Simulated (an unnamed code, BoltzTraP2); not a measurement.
# Carriers in LuGaAs2 (invented, CuAu-ordered zincblende type), part 2 of 3

Wanted: the gap, valleys, effective masses and constant-relaxation-time transport of LuGaAs2 (invented, CuAu-ordered zincblende type).

unnamed code; DFT PBEsol, scalar-relativistic, plane waves, PAW.

So far, gap on the ground-state mesh (eV): step 3 (rough relaxation) 0.101; step 4 (k-mesh 8×8×6, smearing width 0.01 eV, other force threshold) 0.0815. The relaxed cell has a = 4.155, c = 6.209 Å (conventional setting).

### 5. Tighter thresholds

The runs that follow take small differences, which need a base closer to rest than an ordinary relaxation gives.

Input file input.yaml:

```yaml
crystal:
  lattice:
    - [4.1550988936, 0.0, 0.0]
    - [0.0, 4.1550988936, 0.0]
    - [0.0, 0.0, 6.2085307493]
  atoms:
    - { symbol: Ga, position: [0.0, 0.0, 0.0] }
    - { symbol: Lu, position: [0.5, 0.5, 0.5] }
    - { symbol: As, position: [0.0, 0.5, 0.2220809554] }
    - { symbol: As, position: [0.5, 0.0, 0.7779190446] }
kpoints:
  mp_grid: { grid: [8, 8, 6] }
hamiltonian:
  xc: pbesol
scf:
  occupations: { method: gaussian, width: 0.01 }
output:
  forces: true
  stress: true
  eigenvalues: true
relax:
  adjacent_minimum: "off"
  f_tol: 0.001
  max_steps: 60
  cell: { stress_tol: 0.01 }
```

On the command line:

```sh
> dft run input.yaml --threads 2 --pin off --max-ram 5120MiB --backend cpu --events-out ev --progress --plain --runs-dir out
```

Numbers of over 12 decimals in the logs are rounded to 6 here.

Output:

```text
[...]
Crystal: 4 atoms, lattice volume = 107.189 Å³
Basis set: ecut = 420 eV, 2109 PW (Γ), exchange–correlation on 60×60×90 points (8 copies of the dense FFT grid, shifted against one another)
Bands: 41, of which v1, the nominal top of the filled ones, is band 34 counted from 1 (33 counted from 0)
Symmetry: 8 space group operations
[...]
k-points: 60 of 384 (time reversal used)
[...]
--- Relaxed structure (1 steps of the walk, 1 accepted, 1 SCFs on fresh bases) ---
[...]
cell:  # Å, volume = 107.1893 Å³
    - [4.1550988936, 0.0, 0.0]
    - [0.0, 4.1550988936, 0.0]
    - [0.0, 0.0, 6.2085307493]
  atoms:
    - { symbol: Ga, position: [0.0, 0.0, 0.0] }
    - { symbol: Lu, position: [0.5, 0.5, 0.500000] }
    - { symbol: As, position: [0.0, 0.5, 0.222081] }
    - { symbol: As, position: [0.5, 0.0, 0.777919] }
[key lines of the parts left out:]
SCF converged after 8 iterations
Free energy (F): -27982.548788 eV
Fermi energy:    8.232238 eV
P = ⅓ Tr σ = -0.0002 GPa (-0.002 kbar)
```

The job ended after 9.4 s (2 threads of AMD EPYC 9R45, shared host; peak memory 0.56 GiB; 18 s of CPU time).

Little changed from the start: no atom moved by 0.005 Å and no cell edge by 0.1 %.

### 6. Bands over the whole zone

Transport needs the bands over the whole zone. They are solved at fixed density on 14×14×10 points, with empty bands.

input.yaml, the sections that differ from step 5:

```yaml
kpoints:
  mp_grid: { grid: [8, 8, 6] }
  band_path:
    path:
      - [[0.0, 0.0, 0.0], [0.0, 0.5, 0.0], [0.5, 0.5, 0.0], [0.0, 0.0, 0.0], [0.0, 0.0, 0.5], [0.0, 0.5, 0.5], [0.5, 0.5, 0.5], [0.0, 0.0, 0.5]]
      - [[0.0, 0.5, 0.0], [0.0, 0.5, 0.5]]
      - [[0.5, 0.5, 0.0], [0.5, 0.5, 0.5]]
    npoints: 8
scf:
  occupations: { method: gaussian, width: 0.01 }
  n_extra_bands: 10
output:
  eigenvalues: true
  boltztrap: { nscf_kmesh: [14, 14, 10] }
checkpoint:
  read: start.run
  write: ck
  compress: false
  write_wavefunctions: false
  write_every: 100000
# crystal, hamiltonian: as in step 5
# relax: removed
```

Output:

```text
Warning: checkpoint.read: basis.xc_grid differs: saved 2, current 1 (points along each axis for each point of the dense box; where the key is left out runs that use forces, runs that use the stress, dielectric runs by a finite field, finite-displacement phonons, runs of phonons.displacement_patterns under a GGA or a meta-GGA, phonons by method: dfpt, dielectric runs by the response, runs on support functions, runs on [...]
[...]
Crystal: 4 atoms, lattice volume = 107.189 Å³
Basis set: ecut = 420 eV, 2109 PW (Γ)
Bands: 44, of which v1, the nominal top of the filled ones, is band 34 counted from 1 (33 counted from 0)
Symmetry: 8 space group operations
[...]
k-points: 60 of 384 (time reversal used)
[...]
SCF iter   3: F=-27982.548791 eV  HF=-27982.548791 eV  |F-HF|=2.55e-10  |Δ(HF+E_count)|=  5.38e-10  Δρ=4.50e-7  dr2=1.13e-10  ethr=1.00e-12  ⟨swp⟩=2.1  Hψ=9410  notcnv=0
SCF 1 converged in 3 iterations: F = -27982.548791 eV  dr2 = 1.13e-10
[...]
NSCF: frozen V_eff on 75 k-points
[...]
SCF converged after 3 iterations
Free energy (F): -27982.548791 eV
[...]
Internal energy: -27982.548791 eV  (E = F + TS)
E sigma→0 (E₀):  -27982.548791 eV
Fermi energy:    8.232241 eV
[...]
--- Band table (eV; the first three rows and the last of 60) ---
  k-point 0: bands = [... 30 lower, 6.6299, 7.2384, 7.6067, 7.6067, 8.2726, 9.5371, 11.1002, 12.0288, ... 6 higher]
  k-point 1: bands = [... 30 lower, 6.5322, 6.8512, 7.7679, 7.7679, 8.6184, 9.6797, 11.3296, 12.0327, ... 6 higher]
  k-point 2: bands = [... 30 lower, 6.3866, 6.3866, 8.0537, 8.0537, 9.2718, 10.0488, 11.3054, 11.7358, ... 6 higher]
  k-point 59: bands = [... 30 lower, 6.0750, 6.2904, 6.2904, 6.5010, 10.1751, 10.1751, 10.8122, 12.3429, ... 6 higher]
```

It took 15 s on 2 threads; peak memory 0.79 GiB; 30 s of CPU time.

The electronic bands at the labelled points (eV, zero at the Fermi level of the run; v1 is the highest filled band, c1 the lowest empty one):

```csv
point,v4,v3,v2,v1,c1,c2,c3,c4
Γ,-1.60,-0.99,-0.63,-0.63,0.04,1.30,2.87,3.80
halfway,-1.75,-1.43,-1.10,-0.54,1.07,2.81,3.35,3.44
X,-2.13,-1.74,-1.22,-0.47,1.93,2.31,3.08,3.20
halfway,-2.38,-2.04,-1.67,-0.55,1.05,1.55,2.42,4.14
M,-2.36,-1.91,-1.91,-0.49,0.15,1.64,1.64,3.90
halfway,-2.53,-2.13,-1.18,-0.60,1.80,2.07,2.33,4.09
Γ,-1.60,-0.99,-0.63,-0.63,0.04,1.30,2.87,3.80
halfway,-1.78,-1.69,-0.32,-0.32,0.69,1.61,3.20,3.80
Z,-1.91,-1.91,-0.04,-0.04,1.56,2.17,2.64,2.90
halfway,-1.60,-1.33,-0.82,-0.22,1.09,2.70,3.04,3.10
R,-1.21,-1.12,-0.91,-0.54,0.93,2.49,2.99,3.97
halfway,-2.87,-1.37,-1.36,-0.97,1.74,2.60,2.61,3.68
A,-2.16,-1.94,-1.94,-1.73,1.94,1.94,2.58,4.11
halfway,-2.43,-1.80,-0.94,-0.53,1.72,2.24,2.75,4.30
Z,-1.91,-1.91,-0.04,-0.04,1.56,2.17,2.64,2.90
jump to X,-2.13,-1.74,-1.22,-0.47,1.93,2.31,3.08,3.20
halfway,-1.50,-1.38,-1.18,-0.51,1.39,2.60,2.79,3.58
R,-1.21,-1.12,-0.91,-0.54,0.93,2.49,2.99,3.97
jump to M,-2.36,-1.91,-1.91,-0.49,0.15,1.64,1.64,3.90
halfway,-2.68,-1.93,-1.93,-0.99,1.16,1.79,1.79,4.01
A,-2.16,-1.94,-1.94,-1.73,1.94,1.94,2.58,4.11
```

The path shows an indirect gap of 0.08 eV (valence top at Z, conduction bottom at Γ). The least direct gap is 0.65 eV.

### 7. Search between mesh points

An extremum need not lie on a mesh point. Small steps around each candidate give slope and curvature, and a Newton step moves towards the true extremum.

input.yaml, the sections that differ from step 6:

```yaml
kpoints:
  mp_grid: { grid: [8, 8, 6] }
output:
  eigenvalues: true
  eigenstates:
    kpoints:
      - [0.0, 0.357142857, -0.5]
      - [0.03346282, 0.357142857, -0.5]
      - [0.0, 0.390605677, -0.5]
      - [0.0, 0.357142857, -0.45]
      - [0.023661787, 0.380804644, -0.5]
      - [0.023661787, 0.33348107, -0.5]
      - [0.023661787, 0.357142857, -0.464644661]
      - [0.023661787, 0.357142857, -0.535355339]
      - [0.0, 0.380804644, -0.464644661]
      - [0.0, 0.380804644, -0.535355339]
      - [-0.03346282, 0.357142857, -0.5]
      - [0.0, 0.323680038, -0.5]
      - [0.0, 0.357142857, -0.55]
      - [-0.023661787, 0.33348107, -0.5]
      - [-0.023661787, 0.380804644, -0.5]
      - [-0.023661787, 0.357142857, -0.535355339]
      - [-0.023661787, 0.357142857, -0.464644661]
      - [0.0, 0.33348107, -0.535355339]
      - [0.0, 0.33348107, -0.464644661]
# crystal, hamiltonian, scf, checkpoint: as in step 6
```

Output:

```text
[...]
Crystal: 4 atoms, lattice volume = 107.189 Å³
Basis set: ecut = 420 eV, 2109 PW (Γ)
Bands: 44, of which v1, the nominal top of the filled ones, is band 34 counted from 1 (33 counted from 0)
Symmetry: 8 space group operations
[...]
k-points: 60 of 384 (time reversal used)
[...]
SCF iter   3: F=-27982.548791 eV  HF=-27982.548791 eV  |F-HF|=2.55e-10  |Δ(HF+E_count)|=  5.38e-10  Δρ=4.50e-7  dr2=1.13e-10  ethr=1.00e-12  ⟨swp⟩=2.1  Hψ=9410  notcnv=0
SCF 1 converged in 3 iterations: F = -27982.548791 eV  dr2 = 1.13e-10
[...]
SCF converged after 3 iterations
Free energy (F): -27982.548791 eV
[...]
Internal energy: -27982.548791 eV  (E = F + TS)
E sigma→0 (E₀):  -27982.548791 eV
Fermi energy:    8.232241 eV
[...]
--- Band table (eV; the first three rows and the last of 60) ---
  k-point 0: bands = [... 30 lower, 6.6299, 7.2384, 7.6067, 7.6067, 8.2726, 9.5371, 11.1002, 12.0288, ... 6 higher]
  k-point 1: bands = [... 30 lower, 6.5322, 6.8512, 7.7679, 7.7679, 8.6184, 9.6797, 11.3296, 12.0327, ... 6 higher]
  k-point 2: bands = [... 30 lower, 6.3866, 6.3866, 8.0537, 8.0537, 9.2718, 10.0488, 11.3054, 11.7358, ... 6 higher]
  k-point 59: bands = [... 30 lower, 6.0750, 6.2904, 6.2904, 6.5010, 10.1751, 10.1751, 10.8122, 12.3429, ... 6 higher]
```

Run time: 4.5 s. Hardware: 2 threads; peak memory 0.56 GiB; 8.7 s of CPU time.

### 8. Search between mesh points

input.yaml, the sections that differ from step 7:

```yaml
output:
  eigenvalues: true
  eigenstates:
    kpoints:
      - [0.0, 0.376404402, -0.5]
      - [0.011154273, 0.376404402, -0.5]
      - [0.0, 0.387558675, -0.5]
      - [0.0, 0.376404402, -0.483333333]
      - [0.007887262, 0.384291664, -0.5]
      - [0.007887262, 0.368517139, -0.5]
      - [0.007887262, 0.376404402, -0.488214887]
      - [0.007887262, 0.376404402, -0.511785113]
      - [0.0, 0.384291664, -0.488214887]
      - [0.0, 0.384291664, -0.511785113]
      - [-0.011154273, 0.376404402, -0.5]
      - [0.0, 0.365250128, -0.5]
      - [0.0, 0.376404402, -0.516666667]
      - [-0.007887262, 0.368517139, -0.5]
      - [-0.007887262, 0.384291664, -0.5]
      - [-0.007887262, 0.376404402, -0.511785113]
      - [-0.007887262, 0.376404402, -0.488214887]
      - [0.0, 0.368517139, -0.511785113]
      - [0.0, 0.368517139, -0.488214887]
# crystal, kpoints, hamiltonian, scf, checkpoint: as in step 7
```

Output:

```text
[...]
Crystal: 4 atoms, lattice volume = 107.189 Å³
Basis set: ecut = 420 eV, 2109 PW (Γ)
Bands: 44, of which v1, the nominal top of the filled ones, is band 34 counted from 1 (33 counted from 0)
Symmetry: 8 space group operations
[...]
k-points: 60 of 384 (time reversal used)
[...]
--- Band table (eV; the first three rows and the last of 60) ---
  k-point 0: bands = [... 30 lower, 6.6299, 7.2384, 7.6067, 7.6067, 8.2726, 9.5371, 11.1002, 12.0288, ... 6 higher]
  k-point 1: bands = [... 30 lower, 6.5322, 6.8512, 7.7679, 7.7679, 8.6184, 9.6797, 11.3296, 12.0327, ... 6 higher]
  k-point 2: bands = [... 30 lower, 6.3866, 6.3866, 8.0537, 8.0537, 9.2718, 10.0488, 11.3054, 11.7358, ... 6 higher]
  k-point 59: bands = [... 30 lower, 6.0750, 6.2904, 6.2904, 6.5010, 10.1751, 10.1751, 10.8122, 12.3429, ... 6 higher]
[key lines of the parts left out:]
SCF converged after 3 iterations
Free energy (F): -27982.548791 eV
Fermi energy:    8.232241 eV
```

Wall time 4.6 s (2 threads); peak memory 0.56 GiB; 8.9 s of CPU time.

### 9. Effective masses

Central differences along 13 directions give the curvature at each extremum. Two step lengths are used, which the caption names.

input.yaml, the sections that differ from step 8:

```yaml
output:
  eigenvalues: true
  eigenstates:
    kpoints:
      - [0.0, 0.0, 0.0]
      - [0.005290436, 0.0, 0.0]
      - [0.0, 0.005290436, 0.0]
      - [0.0, 0.0, 0.007904947]
      - [0.003740903, 0.003740903, 0.0]
      - [0.003740903, -0.003740903, 0.0]
      - [0.003740903, 0.0, 0.005589642]
      - [0.003740903, 0.0, -0.005589642]
      [... 257 more points cut here ...]
# crystal, kpoints, hamiltonian, scf, checkpoint: as in step 8
```

Output:

```text
[...]
Crystal: 4 atoms, lattice volume = 107.189 Å³
Basis set: ecut = 420 eV, 2109 PW (Γ)
Bands: 44, of which v1, the nominal top of the filled ones, is band 34 counted from 1 (33 counted from 0)
Symmetry: 8 space group operations
[...]
k-points: 60 of 384 (time reversal used)
[...]
SCF iter   3: F=-27982.548791 eV  HF=-27982.548791 eV  |F-HF|=2.55e-10  |Δ(HF+E_count)|=  5.38e-10  Δρ=4.50e-7  dr2=1.13e-10  ethr=1.00e-12  ⟨swp⟩=2.1  Hψ=9410  notcnv=0
SCF 1 converged in 3 iterations: F = -27982.548791 eV  dr2 = 1.13e-10
[...]
SCF converged after 3 iterations
Free energy (F): -27982.548791 eV
[...]
Internal energy: -27982.548791 eV  (E = F + TS)
E sigma→0 (E₀):  -27982.548791 eV
Fermi energy:    8.232241 eV
[...]
--- Band table (eV; the first three rows and the last of 60) ---
  k-point 0: bands = [... 30 lower, 6.6299, 7.2384, 7.6067, 7.6067, 8.2726, 9.5371, 11.1002, 12.0288, ... 6 higher]
  k-point 1: bands = [... 30 lower, 6.5322, 6.8512, 7.7679, 7.7679, 8.6184, 9.6797, 11.3296, 12.0327, ... 6 higher]
  k-point 2: bands = [... 30 lower, 6.3866, 6.3866, 8.0537, 8.0537, 9.2718, 10.0488, 11.3054, 11.7358, ... 6 higher]
  k-point 59: bands = [... 30 lower, 6.0750, 6.2904, 6.2904, 6.5010, 10.1751, 10.1751, 10.8122, 12.3429, ... 6 higher]
```

It took 16 s on 2 threads; peak memory 0.87 GiB; 31 s of CPU time.

Numbers from this step:

```yaml
gap: 0.0815 eV
least_direct_gap_at_the_extrema: 0.6459 eV
```

Principal masses from central differences at 0.008 and 0.03 1/Å; none where several bands meet, where no mass tensor could be fitted or where the gap at the point is too small for a parabola. Band extrema:

```csv
band,point,k1,k2,k3,valleys in the zone,degeneracy,E - E_VBM (eV),direct gap there (eV),m1 (m_e),m2 (m_e),m3 (m_e),DOS mass of one valley (m_e),conductivity mass (m_e),non-parabolicity (1/eV)
conduction,Γ,0,0,0,1,1,0.0815,0.6659,0.0982,0.0982,0.234,0.131,0.122,1.2
conduction,M,-0.5,-0.5,0,1,1,0.1954,0.6459,0.191,0.625,0.625,0.421,0.355,-
conduction,"(0,0.38,-0.5)",0,0.3785,-0.5,4,1,0.9326,1.308,0.144,0.372,0.959,0.372,0.281,-
valence,Z,0,0,-0.5,1,2,0,1.598,-,-,-,-,-,-
valence,X,0,-0.5,0,2,1,-0.4279,2.398,2.16,5.17,6.97,4.27,3.75,-
```

Cartesian directions of the cell. Directional masses, by row:

```csv
band,point,branch from the edge,offset from the edge (eV),m along 100 (m_e),m along 010 (m_e),m along 001 (m_e),m along 110 (m_e),m along 101 (m_e),m along 011 (m_e),m along 111 (m_e)
conduction,Γ,1,0,0.0983,0.0983,0.234,0.0981,0.138,0.138,0.122
conduction,M,1,0,0.624,0.624,0.191,0.624,0.292,0.292,0.356
conduction,"(0,0.38,-0.5)",1,0,0.144,0.963,0.372,0.251,0.208,0.536,0.281
valence,Z,1,0,2.9,2.9,0.72,1.56,1.15,1.15,1.12
valence,Z,2,0,0.311,0.311,0.72,0.343,0.435,0.435,0.416
valence,X,1,0,2.17,6.94,5.15,3.29,3.04,5.99,3.75
```

The refined gap is 0.082 eV, within a few meV of the value on the ground-state mesh. Spin–orbit coupling is left out, and with these heavy atoms it can move the edges and change the masses.

(Continued in part 3 of 3.)

[Launcher and loader lines and one remark on files are left out of these logs.]

[Logs are printed without paths, hosts, clocks, repeated set-up lines and the standing remarks that a program may print on its own settings, such as how far it seeks lower states.]

[Hosts, paths, dates, database ids (printed as entryN), source tags and the programs' standing remarks are cut or masked in the printed files.]
